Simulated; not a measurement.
# Residual resistivity of an alloy: W(100) with 4 layers of random W-Os, 2x2

Aim: the residual resistivity of a random alloy, from W(100) with 4 layers of random W-Os, 2x2 and longer regions.

Program: an electronic-structure code. Level of theory: plane-wave DFT, PBE, PAW files; ballistic transport by layer matching (Landauer), zero bias; PAW set soft_1. Results are calculated unless marked as measured.

This is a report of a sequence of runs, with most program output left out.

## (1) Set-up

The cell holds 56 atoms: 48 W and 8 Os. Its edges and angles: a = 6.330 Å, b = 6.330 Å, c = 22.154 Å, α = 90.0°, β = 90.0°, γ = 90.0°. It derives from W. Regions: lead, 40 atoms (40 W); scattering region, 16 atoms (8 Os and 8 W). The structure is stacked along c, and the current runs across the ab planes.

## (2) With 4 alloy layers

In 4 layers a share of 0.5 of the sites is given to Os at random. The layers about the cell's end stay perfect and serve as the lead. Disorder leaves little or no symmetry, which makes such runs dear. Energies from -0.05 to 0.05 eV in steps of 0.05 eV are too few for the program's thermal sum, so it prints no conductance; for a metal the transmission near the Fermi level serves, at a fraction of the cost.

input.yaml

```yaml
crystal:
  lattice:
    - [6.3296, 0.0, 0.0]
    - [0.0, 6.3296, 0.0]
    - [0.0, 0.0, 22.1536]
  atoms:
    - { symbol: W, position: [0.0, 0.0, 0.0357142857] }
    - { symbol: W, position: [0.0, 0.5, 0.0357142857] }
    - { symbol: W, position: [0.5, 0.0, 0.0357142857] }
    - { symbol: W, position: [0.5, 0.5, 0.0357142857] }
    - { symbol: W, position: [0.25, 0.25, 0.1071428571] }
    - { symbol: W, position: [0.25, 0.75, 0.1071428571] }
    - { symbol: W, position: [0.75, 0.25, 0.1071428571] }
    - { symbol: W, position: [0.75, 0.75, 0.1071428571] }
[... 44 atom lines left out ...]
    - { symbol: W, position: [0.25, 0.25, 0.9642857143] }
    - { symbol: W, position: [0.25, 0.75, 0.9642857143] }
    - { symbol: W, position: [0.75, 0.25, 0.9642857143] }
    - { symbol: W, position: [0.75, 0.75, 0.9642857143] }
kpoints:
  mp_grid: { grid: [4, 4, 1] }
hamiltonian:
  xc: pbe
  pseudopotentials: { kind: paw, paw: { folder: soft_1 } }
scf:
  occupations: { method: fermi_dirac, width: 0.1 }
output:
  transmission: { leads: [[0, 4]], kmesh: [8, 8], e_range: [-0.05, 0.05], de: 0.05 }
  write_potential: true
  write_density: true
  volumetric_format: npy
```

On the command line:

```bash
dft run input.yaml --threads 4 --pin off --max-ram 15360MiB --backend cpu --events-out ev --progress --plain --runs-dir out
```

Wall time 9.4 min (4 threads of Arm Neoverse V1, shared host); peak memory 7.7 GiB.

Numbers from this step:

```
free energy                                    : -589605.6327 eV
energy at zero smearing                        : -589604.9435 eV
Fermi energy                                   : 22.53 eV
cell area                                      : 40.06 Å²
transmission per spin nearest the Fermi level  : 2.904
open channels per spin nearest the Fermi level : 5.281
step of the lead's potential                   : 32.1 meV
```

Per spin. Table of transmission, zone mean by energy, zero at the Fermi level:

| energy (eV) | transmission, zone mean |
| --- | --- |
| -0.0500 | 2.87 |
| 0.0000 | 2.90 |
| 0.0500 | 3.11 |

Per spin. Open channels, zone mean, lead against energy, zero at the Fermi level:

| energy (eV) | open channels, zone mean, lead |
| --- | --- |
| -0.0500 | 4.91 |
| 0.0000 | 5.28 |
| 0.0500 | 5.78 |

Transmission over k1 and k2. At 0.0000 eV from the Fermi level.

Ten even steps from '_' (0.00) to '@' (9.91):
```
____..::::::..__
......==----__..
::::==**%%**--::
::::--%%@@%%--::
::::--**%%**==::
....__----==....
____..::::::..__
____..::::::..__
```
Columns: k1 (b1) from -0.5 to 0.375; rows upwards: k2 (b2) from -0.5 to 0.375.

Open channels over k1 and k2. At 0.0000 eV from the Fermi level.

Values, 8 rows by 8 columns:
```
 2.0  1.0  3.0  4.0  5.0  4.0  3.0  1.0
 2.0  3.0  2.0  7.0  8.0  7.0  2.0  3.0
 4.0  4.0  7.0 13.0 14.0 13.0  7.0  4.0
 4.0  5.0  8.0 14.0 14.0 14.0  8.0  5.0
 4.0  4.0  7.0 13.0 14.0 13.0  7.0  4.0
 2.0  3.0  2.0  7.0  8.0  7.0  2.0  3.0
 2.0  1.0  3.0  4.0  5.0  4.0  3.0  1.0
 0.0  2.0  2.0  4.0  4.0  4.0  2.0  2.0
```
Columns: k1 (b1) from -0.5 to 0.375; rows upwards: k2 (b2) from -0.5 to 0.375.

Over the solved energies the transmission per spin lies between 2.87 and 3.11, out of 5.32 channels of the lead on average (up to 5.78). The log calls the step of a lead's potential too much.

## (3) With 8 alloy layers

In 8 layers a share of 0.5 of the sites is given to Os at random. A fresh draw is used; the growth of the resistance with length is what counts.

System of this step: W(100) with 8 layers of random W-Os, 2x2. The cell holds 72 atoms: 56 W and 16 Os. Its edges and angles: a = 6.330 Å, b = 6.330 Å, c = 28.483 Å, α = 90.0°, β = 90.0°, γ = 90.0°. It derives from W. Regions: lead, 40 atoms (40 W); scattering region, 32 atoms (16 W and 16 Os). The structure is stacked along c, and the current runs across the ab planes.

input.yaml

```yaml
crystal:
  lattice:
    - [6.3296, 0.0, 0.0]
    - [0.0, 6.3296, 0.0]
    - [0.0, 0.0, 28.4832]
  atoms:
    - { symbol: W, position: [0.0, 0.0, 0.0277777778] }
    - { symbol: W, position: [0.0, 0.5, 0.0277777778] }
    - { symbol: W, position: [0.5, 0.0, 0.0277777778] }
    - { symbol: W, position: [0.5, 0.5, 0.0277777778] }
    - { symbol: W, position: [0.25, 0.25, 0.0833333333] }
    - { symbol: W, position: [0.25, 0.75, 0.0833333333] }
    - { symbol: W, position: [0.75, 0.25, 0.0833333333] }
    - { symbol: W, position: [0.75, 0.75, 0.0833333333] }
[... 60 atom lines left out ...]
    - { symbol: W, position: [0.25, 0.25, 0.9722222222] }
    - { symbol: W, position: [0.25, 0.75, 0.9722222222] }
    - { symbol: W, position: [0.75, 0.25, 0.9722222222] }
    - { symbol: W, position: [0.75, 0.75, 0.9722222222] }
kpoints:
  mp_grid: { grid: [4, 4, 1] }
hamiltonian:
  xc: pbe
  pseudopotentials: { kind: paw, paw: { folder: soft_1 } }
scf:
  occupations: { method: fermi_dirac, width: 0.1 }
output:
  transmission: { leads: [[0, 4]], kmesh: [8, 8], e_range: [-0.05, 0.05], de: 0.05 }
  write_potential: true
  write_density: true
  volumetric_format: npy
```

It took 22 min on 4 threads; peak memory 8.1 GiB.

Numbers from this step:

```yaml
free_energy: -763774.4106 eV
energy_at_zero_smearing: -763773.4766 eV
fermi_energy: 22.57 eV
transmission_per_spin_nearest_the_fermi_level: 2.288
step_of_the_lead_s_potential: 16.8 meV
```

Per spin. Table of transmission, zone mean by energy, zero at the Fermi level:

| energy (eV) | transmission, zone mean |
| --- | --- |
| -0.0500 | 2.25 |
| 0.0000 | 2.29 |
| 0.0500 | 2.33 |

Over the solved energies the transmission per spin lies between 2.25 and 2.33, out of 5.34 channels of the lead on average (up to 5.72).

## (4) With 12 alloy layers

In 12 layers a share of 0.5 of the sites is given to Os at random. A fresh draw is used; the growth of the resistance with length is what counts.

System of this step: W(100) with 12 layers of random W-Os, 2x2. The cell holds 88 atoms: 64 W and 24 Os. Cell: a = 6.330 Å, b = 6.330 Å, c = 34.813 Å, α = 90.0°, β = 90.0°, γ = 90.0°. It derives from W. Regions: lead, 40 atoms (40 W); scattering region, 48 atoms (24 Os and 24 W). The structure is stacked along c, and the current runs across the ab planes.

input.yaml

```yaml
crystal:
  lattice:
    - [6.3296, 0.0, 0.0]
    - [0.0, 6.3296, 0.0]
    - [0.0, 0.0, 34.8128]
  atoms:
    - { symbol: W, position: [0.0, 0.0, 0.0227272727] }
    - { symbol: W, position: [0.0, 0.5, 0.0227272727] }
    - { symbol: W, position: [0.5, 0.0, 0.0227272727] }
    - { symbol: W, position: [0.5, 0.5, 0.0227272727] }
    - { symbol: W, position: [0.25, 0.25, 0.0681818182] }
    - { symbol: W, position: [0.25, 0.75, 0.0681818182] }
    - { symbol: W, position: [0.75, 0.25, 0.0681818182] }
    - { symbol: W, position: [0.75, 0.75, 0.0681818182] }
[... 76 atom lines left out ...]
    - { symbol: W, position: [0.25, 0.25, 0.9772727273] }
    - { symbol: W, position: [0.25, 0.75, 0.9772727273] }
    - { symbol: W, position: [0.75, 0.25, 0.9772727273] }
    - { symbol: W, position: [0.75, 0.75, 0.9772727273] }
kpoints:
  mp_grid: { grid: [4, 4, 1] }
hamiltonian:
  xc: pbe
  pseudopotentials: { kind: paw, paw: { folder: soft_1 } }
scf:
  occupations: { method: fermi_dirac, width: 0.1 }
output:
  transmission: { leads: [[0, 4]], kmesh: [8, 8], e_range: [-0.05, 0.05], de: 0.05 }
  write_potential: true
  write_density: true
  volumetric_format: npy
```

The job ended after 32 min (4 threads; peak memory 8.7 GiB; 2 h of CPU time).

This step gave:

| Item | Value |
| --- | --- |
| free energy | -937942.7460 eV |
| energy at zero smearing | -937941.4459 eV |
| Fermi energy | 22.59 eV |
| transmission per spin nearest the Fermi level | 1.718 |
| step of the lead's potential | 13.4 meV |

Per spin. Transmission, zone mean against energy, zero at the Fermi level:

| energy (eV) | transmission, zone mean |
| --- | --- |
| -0.0500 | 1.72 |
| 0.0000 | 1.72 |
| 0.0500 | 1.82 |

Over the solved energies the transmission per spin lies between 1.72 and 1.82, out of 5.24 channels of the lead on average (up to 5.78).

## (5) Resistance against length

This step: plane-wave DFT, PBE, PAW files; ballistic transport by layer matching (Landauer), zero bias; residual resistivity from the slope of the area resistance, atoms on the host's lattice; PAW set soft_1.

This step gave:

| Item | Value |
| --- | --- |
| resistivity | 93.97 µΩ cm |
| intercept | 0.1531 fΩ m² |
| scatter about the fit | 0.03745 fΩ m² |

Resistance, by row:

| run | length (Å) | T | channels N | RA (fΩ m²) |
| --- | --- | --- | --- | --- |
| n4 | 6.33 | 2.962 | 5.323 | 0.7744 |
| n8 | 12.66 | 2.291 | 5.344 | 1.29 |
| n12 | 18.99 | 1.752 | 5.24 | 1.964 |

The area resistance by length of the alloy:

| length of the alloy (Å) | area resistance (fΩ m²) |
| --- | --- |
| 6.33 | 0.774 |
| 12.66 | 1.29 |
| 18.99 | 1.96 |

The area resistance goes from 0.77 to 2.0 fΩ m² between 6.3 and 19.0 Å, a slope of 94 µΩ cm.

By hand from the end points: (1.964 − 0.7744) fΩ m² / (18.99 − 6.33) Å = 94 µΩ cm, since 1 fΩ m² per Å is 1000 µΩ cm.

## (6) Results

- resistivity from the slope: 94.0 µΩ cm
- area resistance over 6.33 Å: 0.774 fΩ m²
- area resistance over 12.7 Å: 1.29 fΩ m²
- area resistance over 19.0 Å: 1.96 fΩ m²

The slope gives 94 µΩ cm. The points scatter by 0.037 fΩ m² about the line, with one random draw a length in a 2x2 cell, so the slope is a rough value. The lead's own channel count moves between the runs (5.32, 5.34 and 5.24), which shifts RA and the slope too. Read with a model of isotropic scattering on a spherical Fermi surface and the lead's 1.0×10¹⁵ S/m², this slope means a mean free path near 7.8 Å (a rough figure, since the alloy's own channel count differs); over these lengths the model's slope is within 3 % of its bulk resistivity. The atoms sit on the host's lattice, so scattering by size misfit is left out. With 50 % of Os, whose own structure is another, this is a hypothetical phase. Spin-orbit coupling is left out, which matters for Os and W. A lead's potential steps by up to 32 meV from period to period, which the log calls too much, so longer leads could move the result.

[Logs are printed without paths, hosts, clocks, repeated set-up lines and the standing remarks that a program may print on its own settings, such as how far it seeks lower states.]

[Hosts, paths, dates, database ids (printed as entryN), source tags and the programs' standing remarks are cut or masked in the printed files.]
